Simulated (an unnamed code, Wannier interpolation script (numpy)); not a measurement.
# honeycomb sheet of AsBi: intrinsic spin Hall effect

How well does honeycomb sheet of AsBi turn a charge current into a spin current?

Calculated with the unnamed code; PBE, plane waves, spinors with spin–orbit coupling; Wannier interpolation.

**1. The starting structure**

The cell holds 2 atoms: 1 As and 1 Bi. Cell: a = 3.938 Å, b = 3.938 Å, c = 14.400 Å, α = 90.0°, β = 90.0°, γ = 120.0°. own sheet built from covalent radii, 13 A of vacuum; start for a relaxation. Vacuum lies along c.

 

**2. Coarse relaxation**

The built sheet is only a guess, so atoms and in-plane cell are relaxed first, cheaply: no spin–orbit coupling and a coarse mesh. The height of the cell is held.

File input.yaml:

```yaml
crystal:
  lattice:
    - [3.937855, 0.0, 0.0]
    - [-1.968927, 3.410282, 0.0]
    - [0.0, 0.0, 14.4]
  atoms:
    - { symbol: As, position: [0.33333333, 0.66666667, 0.54861111] }
    - { symbol: Bi, position: [0.66666667, 0.33333333, 0.45138889] }
kpoints:
  mp_grid: { grid: [5, 5, 1] }
scf:
  occupations: { method: fermi_dirac, width: 0.05 }
  max_iter: 100
hamiltonian:
  xc: pbe
relax:
  adjacent_minimum: "off"
  f_tol: 0.05
  max_steps: 40
  cell: { fix: [c, alpha, beta] }
```

On the command line:

```
dft run input.yaml --threads 4 --pin off --max-ram 10240MiB --backend cpu --events-out ev --progress --plain --runs-dir out
```

Numbers of over 12 decimals in the logs are rounded to 6 here.

Log:

```text
Engine: dft, x86_64-unknown-linux-gnu
Pseudopotentials: kind: paw
Pseudopotential: As, paw, valence charge 15, recommended cutoff 420 eV (normal), As.paw
Pseudopotential: Bi, paw, valence charge 15, recommended cutoff 420 eV (normal), Bi.paw
Functional definition: PBE
  parameter kappa = 0.804
  parameter beta = 0.066725
  exchange = pbe_x(kappa = kappa, mu = beta*pi^2/3)
[...]
--- Relaxed structure (4 steps of the walk, 3 accepted, 1 SCFs on fresh bases) ---
  F+E_penalty+E_count = -17252.44978752 eV   max|allowed force component| = 2.461e-2 eV/Å   (the final SCF, on the basis selected at the relaxed cell)
  cell:  # Å, volume = 200.5933 Å³
    - [4.010621, -2.9400945940614475e-7, 0]
    - [-2.005310, 3.473300, 0]
    - [0, 0, 14.4]
  atoms:
    - { symbol: As, position: [0.333333, 0.666667, 0.553675] }
    - { symbol: Bi, position: [0.666667, 0.333333, 0.446325] }
[key lines of the parts left out:]
SCF converged after 7 iterations
Free energy (F): -17252.449788 eV
Fermi energy:    -0.214143 eV
P = ⅓ Tr σ = -0.0041 GPa (-0.041 kbar)
```

Wall time 3.4 s (4 threads of AMD EPYC 9R14 (Zen 4), shared host); peak memory 0.5 GiB; 8.5 s of CPU time.

The steps of the relaxation:

```tsv
step	energy less that of the first step (eV)	largest force component (eV/Å)	pressure (GPa)	volume (Å³)
1	0.0000	1.7697	1.90	193.38
2	0.0751	1.8916	-1.23	195.34
3	-0.1573	0.2197	-0.12	199.91
4	-0.1601	0.0245	0.00	200.59
5*	-0.1605	0.0246	0.00	200.59
```

Relaxation steps marked * repeat the geometry before them on a plane-wave basis chosen anew for their cell, so energy and pressure can jump there. Relaxation step 2 was tried and not accepted.

The run keeps the 6 symmetry operations that it works with, so distortions that break them were not tested.

```tsv
cell as run	before	after	change
a (Å)	3.938	4.011	+1.8 %
b (Å)	3.938	4.011	+1.8 %
```

The atoms that moved most (Å, along periodic axes as changes of fractional coordinates times the final cell, across vacuum about the mean position):

```tsv
atom	dx	dy	dz	length
As1	0.000	0.000	0.073	0.073
Bi2	0.000	0.000	-0.073	0.073
```

The relaxed structure:

```
As Bi
1.0
     4.01062    0.00000    0.00000
    -2.00531    3.47330    0.00000
     0.00000    0.00000   14.40000
As Bi
1 1
Direct
  0.33333 0.66667 0.55368
  0.66667 0.33333 0.44632
```

**3. Relaxation**

A finer mesh and a tighter force limit carry the relaxation on; a new start also renews the basis for the changed cell.

File input.yaml:

```yaml
crystal:
  lattice:
    - [4.0106209448, -2.94e-07, 0.0]
    - [-2.0053102178, 3.4732997702, 0.0]
    - [0.0, 0.0, 14.4]
  atoms:
    - { symbol: As, position: [0.3333333333, 0.6666666667, 0.5536751419] }
    - { symbol: Bi, position: [0.6666666667, 0.3333333333, 0.4463248581] }
kpoints:
  mp_grid: { grid: [7, 7, 1] }
scf:
  occupations: { method: fermi_dirac, width: 0.05 }
  max_iter: 100
hamiltonian:
  xc: pbe
relax:
  adjacent_minimum: "off"
  f_tol: 0.01
  max_steps: 60
  cell: { fix: [c, alpha, beta] }
```

Log:

```text
[...]
Crystal: 2 atoms, lattice volume = 200.593 Å³
Basis set: ecut = 420 eV, 3901 PW (Γ), exchange–correlation on 54×54×200 points (8 copies of the dense FFT grid, shifted against one another)
Bands: 19, of which v1, the nominal top of the filled ones, is band 15 counted from 1 (14 counted from 0)
Symmetry: 6 space group operations
[...]
k-points: 8 of 49 (time reversal used)
[...]
0.000000      -0.005347      -0.000000
       -0.000000      -0.000000       0.002813
  P = ⅓ Tr σ = -0.0026 GPa (-0.026 kbar)
--- Relaxed structure (2 steps of the walk, 2 accepted, 1 SCFs on fresh bases) ---
[...]
cell:  # Å, volume = 199.8383 Å³
    - [4.003067, -2.934396227339149e-7, 0]
    - [-2.001533, 3.466758, 0]
    - [0, 0, 14.4]
  atoms:
    - { symbol: As, position: [0.333333, 0.666667, 0.553706] }
    - { symbol: Bi, position: [0.666667, 0.333333, 0.446294] }
[key lines of the parts left out:]
SCF converged after 6 iterations
Free energy (F): -17252.489305 eV
Fermi energy:    -0.196564 eV
```

The job ended after 1.6 s (4 threads; peak memory 0.52 GiB; 5.2 s of CPU time).

Relaxation path:

```tsv
step	energy less that of the first step (eV)	largest force component (eV/Å)	pressure (GPa)	volume (Å³)
1	0.0000	0.0107	-0.05	200.59
2	-0.0002	0.0059	0.00	199.84
3*	-0.0002	0.0059	0.00	199.84
```

Relaxation steps marked * repeat the geometry before them on a plane-wave basis chosen anew for their cell, so energy and pressure can jump there.

Forces are held to the 6 operations that the run works with; a distortion that breaks them can't arise in this run.

```tsv
cell as run	before	after	change
a (Å)	4.011	4.003	-0.2 %
b (Å)	4.011	4.003	-0.2 %
```

Final coordinates:

```
As Bi
1.0
     4.00307    0.00000    0.00000
    -2.00153    3.46676    0.00000
     0.00000    0.00000   14.40000
As Bi
1 1
Direct
  0.33333 0.66667 0.55371
  0.66667 0.33333 0.44629
```

**4. Self-consistent run**

A spin Hall current needs spin–orbit coupling here, so the states are spinors from the start. The run fixes the density and the energy scale for the windows of the Wannier step. A path through the zone is solved too, as a test for the model.

File input.yaml:

```yaml
crystal:
  lattice:
    - [4.003066678, -2.934e-07, 0.0]
    - [-2.0015330849, 3.4667575829, 0.0]
    - [0.0, 0.0, 14.4]
  atoms:
    - { symbol: As, position: [0.3333333333, 0.6666666667, 0.5537057658] }
    - { symbol: Bi, position: [0.6666666667, 0.3333333333, 0.4462942342] }
kpoints:
  mp_grid: { grid: [6, 6, 1] }
  band_path:
    path:
      - [0.0, 0.0, 0.0]
      - [0.5, 0.0, 0.0]
      - [0.3333333333, 0.3333333333, 0.0]
      - [0.0, 0.0, 0.0]
    npoints: 15
scf:
  occupations: { method: fermi_dirac, width: 0.05 }
  n_extra_bands: 8
  max_iter: 120
hamiltonian:
  xc: pbe
magnetization:
  noncollinear: true
  spin_orbit: true
output:
  write_bands: true
  eigenvalues: true
checkpoint:
  write: ck
```

Log:

```text
[...]
non-collinear run that drives no moment, with spin-orbit: no starting moment large enough to seed its density (crystal.atoms[].spin), no starting occupations that ask for one, no magnetisation constraint and no magnetic field, so the semilocal B_xc is pinned to zero
Crystal: 2 atoms, lattice volume = 199.838 Å³
Basis set: ecut = 420 eV, 3901 PW (Γ)
Bands: 38, of which v1, the nominal top of the filled ones, is band 30 counted from 1 (29 counted from 0)
Symmetry: 6 space group operations + 6 with time reversal
[...]
k-points: 7 of 36 (time reversal used)
Projection manifold: j_resolved (fully-relativistic pseudo-atomic orbitals)
[...]
SCF iter   1: F=—  HF=-17294.560292 eV  |F-HF|=—  |Δ(HF+E_count)|=         —  Δρ=1.34e-2  dr2=1.05e0  dr2_m=0.00e0 (ungated)  ethr=3.10e-3  |M|=0.00e0 ∫|m|=0.00e0 μB  |m|>n=0.0e0 m-floor=0.0e0 τ_xc=0.0e0  β_m=0.30  ⟨swp⟩=10.6  Hψ=1508  notcnv=0  defer=1
[...]
spin=Noncollinear: Resta preconditioning applied to the charge; magnetization (m_x, m_y, m_z) channels mix plain (no charge-response kernel on spin).
SCF iter   2: F=—  HF=-17294.415659 eV  |F-HF|=—  |Δ(HF+E_count)|=   1.45e-1  Δρ=8.08e-3  dr2=1.63e-1  dr2_m=0.00e0 (ungated)  ethr=3.10e-3  |M|=0.00e0 ∫|m|=0.00e0 μB  |m|>n=0.0e0 m-floor=0.0e0 τ_xc=0.0e0  β_m=0.32  ⟨swp⟩=3.0  Hψ=397  notcnv=0  defer=14
[...]
SCF iter   8: F=-17294.390181 eV  HF=-17294.390181 eV  |F-HF|=1.52e-8  |Δ(HF+E_count)|=   4.81e-7  Δρ=3.39e-6  dr2=2.65e-8  dr2_m=0.00e0 (ungated)  ethr=3.33e-10  |M|=0.00e0 ∫|m|=0.00e0 μB  |m|>n=0.0e0 m-floor=0.0e0 τ_xc=0.0e0  ⟨swp⟩=13.3  Hψ=1032  notcnv=0
SCF 1 converged in 8 iterations: F = -17294.390181 eV  dr2 = 2.65e-8
[...]
NSCF: frozen V_eff on 46 k-points
SCF converged after 8 iterations
Magnetization: |M| = 0.0000 μB,  M = (+0.0000, +0.0000, +0.0000) μB
Absolute magnetization: 0.0000 μB (∫|m|)
  site 0: m = (+0.0000, +0.0000, +0.0000) μB, |m| = 0.0000 μB  (R = 1.15 Å)
  site 1: m = (+0.0000, +0.0000, +0.0000) μB, |m| = 0.0000 μB  (R = 1.15 Å)
Free energy (F): -17294.390181 eV
[...]
Internal energy: -17294.390145 eV  (E = F + TS)
E sigma→0 (E₀):  -17294.390163 eV
Entropy (-TS):   -0.000036 eV (-0.018 meV/atom)
Fermi energy:    -0.093995 eV
[...]
--- Band table (eV; the first three rows and the last of 7) ---
  k-point 0: bands = [... 26 lower, -0.7946, -0.7946, -0.4528, -0.4528, 0.2692, 0.2692, 1.9498, 1.9498, ... 4 higher]
  k-point 1: bands = [... 26 lower, -1.7579, -1.3788, -0.9426, -0.9381, 0.8522, 0.9971, 1.9208, 2.5536, ... 4 higher]
  k-point 2: bands = [... 26 lower, -2.4217, -2.0474, -1.4916, -1.3944, 0.4434, 0.7659, 2.1794, 2.7424, ... 4 higher]
  k-point 6: bands = [... 26 lower, -3.2542, -2.4437, -2.4371, -2.3799, 0.8254, 1.2518, 2.3278, 3.0011, ... 4 higher]
```

Elapsed: 7.5 s, on 4 threads; peak memory 0.97 GiB; 28 s of CPU time.

Reading the cycles: dr2 is the Hartree energy of the density residual (eV), the measure of convergence; HF is the Harris–Foulkes estimate of the energy, which meets the free energy F at convergence.

This step gave:

* Fermi energy: -0.09399 eV
* gap, the smaller of mesh and path: 0.722 eV

The run, held to time reversal, converged; its Fermi energy lies at -0.09 eV on this program's zero.

**5. Topological invariants**

The run restarts from the converged density, follows the filled states over planes of the zone, and reads parities where the symmetry of the state allows it.

input.yaml, the sections that differ from step 4:

```yaml
kpoints:
  mp_grid: { grid: [6, 6, 1] }
checkpoint:
  read: ck
output:
  topological_invariants: true
# crystal, scf, hamiltonian, magnetization: as in step 4
```

Log:

```text
[...]
Crystal: 2 atoms, lattice volume = 199.838 Å³
Basis set: ecut = 420 eV, 3901 PW (Γ)
Bands: 38, of which v1, the nominal top of the filled ones, is band 30 counted from 1 (29 counted from 0)
[... 1 set-up line left out ...]
[...]
k-points: 7 of 36 (time reversal used)
[...]
--- Topological invariants of the lowest 30 bands, as many as the electrons (of this functional, at the state reached) ---
  two sampled axes: the sheet's index is ν = 0
  bands 30 and 31 are separated throughout the plane, as estimated from the states at the SCF's k-points
  smallest direct gap kept (no minimum is searched for): 0.7220 eV, known to 3.6e-4 eV, at k = (0.0000, 0.0000, 0.0000) in reciprocal vectors
  plane       ν
  k3 = 0      0
[key lines of the parts left out:]
Converged-ψ floor refinement (derivative, response, wavefunction or occupation consumer): ⟨swp⟩=6.7  Hψ=1801  notcnv=0
SCF converged after 3 iterations
Magnetization: |M| = 0.0000 μB,  M = (+0.0000, +0.0000, +0.0000) μB
Free energy (F): -17294.390181 eV
Fermi energy:    -0.093909 eV
```

Run time: 7.7 s. Hardware: 4 threads; peak memory 1 GiB.

Planes of the zone:

```tsv
normal	place	result
b3	centre	ν = 0
```

The Z₂ index is 0: no edge states are protected by time reversal.

**6. Wannier functions**

Hall sums need up to millions of k-points, far too many to solve directly. Wannier functions carry the Hamiltonian from a coarse mesh to any point. States in the frozen window are kept exactly on the mesh, and the wide outer window gives the s and p orbitals states to project on.

Trial orbitals: As 4s, As 4p, Bi 6s and Bi 6p (16 spinor functions). The windows are counted from the Fermi energy of the run before: outer to 10.0 eV above it, frozen to 2.7 eV.

input.yaml, the sections that differ from step 5:

```yaml
output:
  wannier:
    kmesh: [4, 4, 1]
    projections:
      - { species: As, l: s, shell: 4 }
      - { species: As, l: p, shell: 4 }
      - { species: Bi, l: s, shell: 6 }
      - { species: Bi, l: p, shell: 6 }
    seedname: w
    disentanglement:
      window: [-13.42, 9.91]
      frozen_window: [-13.42, 2.64]
      conv_tol: 1.0e-07
      mix: 1.0
    minimise: true
    conv_tol: 1.0e-05
    max_iter: 1500
    write_tb: true
# crystal, kpoints, scf, hamiltonian, magnetization, checkpoint: as in step 5
```

Log:

```text
[...]
Crystal: 2 atoms, lattice volume = 199.838 Å³
Basis set: ecut = 420 eV, 3901 PW (Γ)
Bands: 38, of which v1, the nominal top of the filled ones, is band 30 counted from 1 (29 counted from 0)
[... 1 set-up line left out ...]
[...]
k-points: 7 of 36 (time reversal used)
Projection manifold: j_resolved (fully-relativistic pseudo-atomic orbitals)
[...]
SCF iter   3: F=-17294.390181 eV  HF=-17294.390181 eV  |F-HF|=8.12e-9  |Δ(HF+E_count)|=   6.58e-9  Δρ=1.70e-6  dr2=6.49e-9  dr2_m=0.00e0 (ungated)  ethr=6.25e-11  |M|=0.00e0 ∫|m|=0.00e0 μB  |m|>n=0.0e0 m-floor=0.0e0 τ_xc=0.0e0  ⟨swp⟩=1.0  Hψ=772  notcnv=0
SCF 1 converged in 3 iterations: F = -17294.390181 eV  dr2 = 6.49e-9
[...]
WARN: eigensolver did not converge in 6 slots of this pass, the one above among them; of largest residual over every band (k=4): 2 band(s) unlocked (lowest unlocked band 36, counted from 0; max residual 2.91e-4 eV among the unlocked bands, 2.91e-4 eV over every band); of lowest unlocked band (k=0): band 36
the Wannier pass solved 6 of the 16 points of its mesh, and has the states at the others by symmetry: states obtained by the crystal's operations at points that were solved too leave a residual of 4.91e-13 eV (read by the count's bands and the next), within 6.67e-6 eV
[...]
SCF converged after 3 iterations
Magnetization: |M| = 0.0000 μB,  M = (+0.0000, +0.0000, +0.0000) μB
Absolute magnetization: 0.0000 μB (∫|m|)
  site 0: m = (+0.0000, +0.0000, +0.0000) μB, |m| = 0.0000 μB  (R = 1.15 Å)
  site 1: m = (+0.0000, +0.0000, +0.0000) μB, |m| = 0.0000 μB  (R = 1.15 Å)
Free energy (F): -17294.390181 eV
[...]
Internal energy: -17294.390145 eV  (E = F + TS)
E sigma→0 (E₀):  -17294.390163 eV
Entropy (-TS):   -0.000036 eV (-0.018 meV/atom)
Fermi energy:    -0.093909 eV
[...]
--- Band table (eV; the first three rows and the last of 7) ---
  k-point 0: bands = [... 26 lower, -0.7945, -0.7945, -0.4527, -0.4527, 0.2693, 0.2693, 1.9499, 1.9499, ... 4 higher]
  k-point 1: bands = [... 26 lower, -1.7579, -1.3787, -0.9426, -0.9380, 0.8522, 0.9972, 1.9209, 2.5536, ... 4 higher]
  k-point 2: bands = [... 26 lower, -2.4216, -2.0474, -1.4916, -1.3944, 0.4435, 0.7660, 2.1794, 2.7424, ... 4 higher]
  k-point 6: bands = [... 26 lower, -3.2542, -2.4436, -2.4370, -2.3798, 0.8255, 1.2518, 2.3278, 3.0012, ... 4 higher]
Wannier search: line search 1 of at most 1500: gauge-dependent spread (as the search counts it) 10.2499049 Å², largest recent change 1.7e0 Å² and fall left 3.1e-2 Å² against conv_tol 1.0e-5 Å², 0 stops escaped
```

Run time: 10 s. Hardware: 4 threads; peak memory 0.95 GiB.

Numbers from this step:

- gauge-invariant spread: 26.23 Å²
- total spread: 31.55 Å²
- line searches of the spread: 40
- subspace iterations: 13
- mean miss of frozen states between mesh points: 0.01462 eV

The run warns that some states missed the solver's threshold; the test on the path below shows whether that reached the model.

**7. Sums over the zone**

Now the model is summed over the zone. Several meshes show the convergence; the finer ones use the symmetry of the state to skip equivalent points.

A script picks the subspace from the projections, lowers the spread by a short descent, and takes spin and orbital operators from the orthonormalised projections. Pairs of states closer than 0.02 eV are damped in the spin and orbital sums (the key broadening serves the optics alone). Meshes are rounded to multiples of the Wannier mesh, and the results are averaged over the point group, which imposes its zeros and equalities. The tops of the windows are set anew from the energies on the Wannier mesh. The cell holds 14.4 Å along the normal, vacuum included. Logs give S/cm of that cell; tables and results give the sheet's conductance, and components with a current or field along the normal have no meaning.

File berry.in:

```
seed = w
model = projections
fermi_energy = -0.09182
temperature = 300
threads = 4
meshes = 48 48 1  100 100 1  152 152 1
reduce_mesh = true
outer_window = -13.42 9.63
frozen_window = -13.42 3.04
subspace_iterations = 15
spread_steps = 150
start = atomic
broadening = 0.05
plane = -0.5 -0.5 -0.0  1 0 0  0 1 0
plane_points = 61
bands_file = bands.tsv
path = 0 0 0  0.5 0 0  0.33333333 0.33333333 -0  0 0 0
check_window = 1.86
```

On the command line:

```
python berry.py berry.in
```

Log:

```text
Wannier interpolation of Berry-phase quantities

 bands 58, functions 16, k-points 16 (4 4 1), neighbours 8
 states in the outer window: 32 to 37; frozen: 14 to 14
 subspace: Omega_I = 26.9137 A^2 after 13 iterations; least singular value of the projections 5.71e-01; spread descent 58 steps; share on the trial orbitals 0.9828
 total spread 33.5980 A^2
   n      centre (A)                     spread (A^2)
   1    0.0000    2.3558    7.3956     1.7435
   2    0.0000    2.3558    7.3956     1.7435
   3   -0.0001    2.8236    8.3451     1.6470
   4   -0.0001    2.8236    8.3451     1.6470
   5    0.0001    2.3629    7.9829     2.3639
   6    0.0001    2.3629    7.9829     2.3639
[...]
sums are averaged over 12 operations of the point group (6 with time reversal)

 bands on the path within 1.86 eV of the Fermi level: miss against the run's own, r.m.s. 53.1 meV, largest 181 meV (387 levels)
 model ready after 0 s

 anomalous Hall conductivity at the Fermi level (S/cm)
   mesh            T = 0: yz          zx          xy    |  T: yz          zx          xy       seconds   points summed
   48   48    1          0.0         0.0         0.0  |         0.0         0.0         0.0       0.3      2304
  100  100    1          0.0         0.0         0.0  |         0.0         0.0         0.0       0.1      1040
  152  152    1          0.0         0.0         0.0  |         0.0         0.0         0.0       0.2      2240
 mesh 48 48 1: spin Hall z:xy x:yz y:zx       3.0       5.1       4.6; orbital     -51.4       6.6     -14.2; Nernst   0.000   0.000   0.000
 mesh 100 100 1: spin Hall z:xy x:yz y:zx       3.1       4.7       3.8; orbital     -53.2       6.2     -12.9; Nernst   0.000   0.000   0.000
 mesh 152 152 1: spin Hall z:xy x:yz y:zx       3.1       4.7       3.8; orbital     -53.2       6.2     -12.9; Nernst   0.000   0.000   0.000
 largest part removed by the averaging on the shifted mesh 48 48 1 (noise of model and mesh): ahc 0, shc 1, ohc 7

 at the Fermi level, T = 300 K: states below 10.000, density of states 0.000 /eV a cell
[...]
plasma energies xx yy zz (eV):    0.000    0.000    0.000
[...]
spin Hall conductivity ((hbar/e) S/cm); rows current, columns field
   x        -2.9        0.0        0.0
             0.0        2.9        4.7
             0.0       -3.8        0.0
   y         0.0        2.9       -4.7
             2.9        0.0        0.0
             3.8        0.0        0.0
   z         0.0        3.1        0.0
            -3.1        0.0        0.0
             0.0        0.0        0.0
 orbital (atom-centred) Hall conductivity ((hbar/e) S/cm); rows current, columns field
   x         0.8        0.0        0.0
             0.0       -0.8        6.2
             0.0       12.9        0.0
   y         0.0       -0.8       -6.2
            -0.8        0.0        0.0
           -12.9        0.0        0.0
   z         0.0      -53.2        0.0
            53.2        0.0        0.0
             0.0        0.0        0.0
[...]
curvature map on 61 x 61 points: largest |Omega| x y z (A^2)        3.0        2.9        1.7

 done after 1 s
```

The job ended after 1.7 s (4 threads; peak memory 0.1 GiB).

The model misses the run's bands near the Fermi energy by more than 50 meV r.m.s. or 400 meV, so its sums are not taken as properties.

This step gave:

| Item | Value |
| --- | --- |
| least singular value of the projections | 0.5713 |
| miss along the path near the Fermi energy, r.m.s. | 0.05312 eV |
| miss along the path near the Fermi energy, largest | 0.1808 eV |

**8. Outcome**

- Hall conductivities: none obtained

**Reading.** No Hall value is taken from this chain: the model missed its limits, as told above.

[Logs and program files are shortened in this print: banners, set-up blocks, solver, clock and traceback lines can be left out without a mark of their own.]

[Logs are printed without paths, hosts, clocks, repeated set-up lines and the standing remarks that a program may print on its own settings, such as how far it seeks lower states.]

[Hosts, paths, dates, database ids (printed as entryN), source tags and the programs' standing remarks are cut or masked in the printed files.]

[Where a cell is said to come from a database of computed structures, the database is the Materials Project.]

[Lattice constants of own cells that a recipe calls measured were typed without a cited source.]
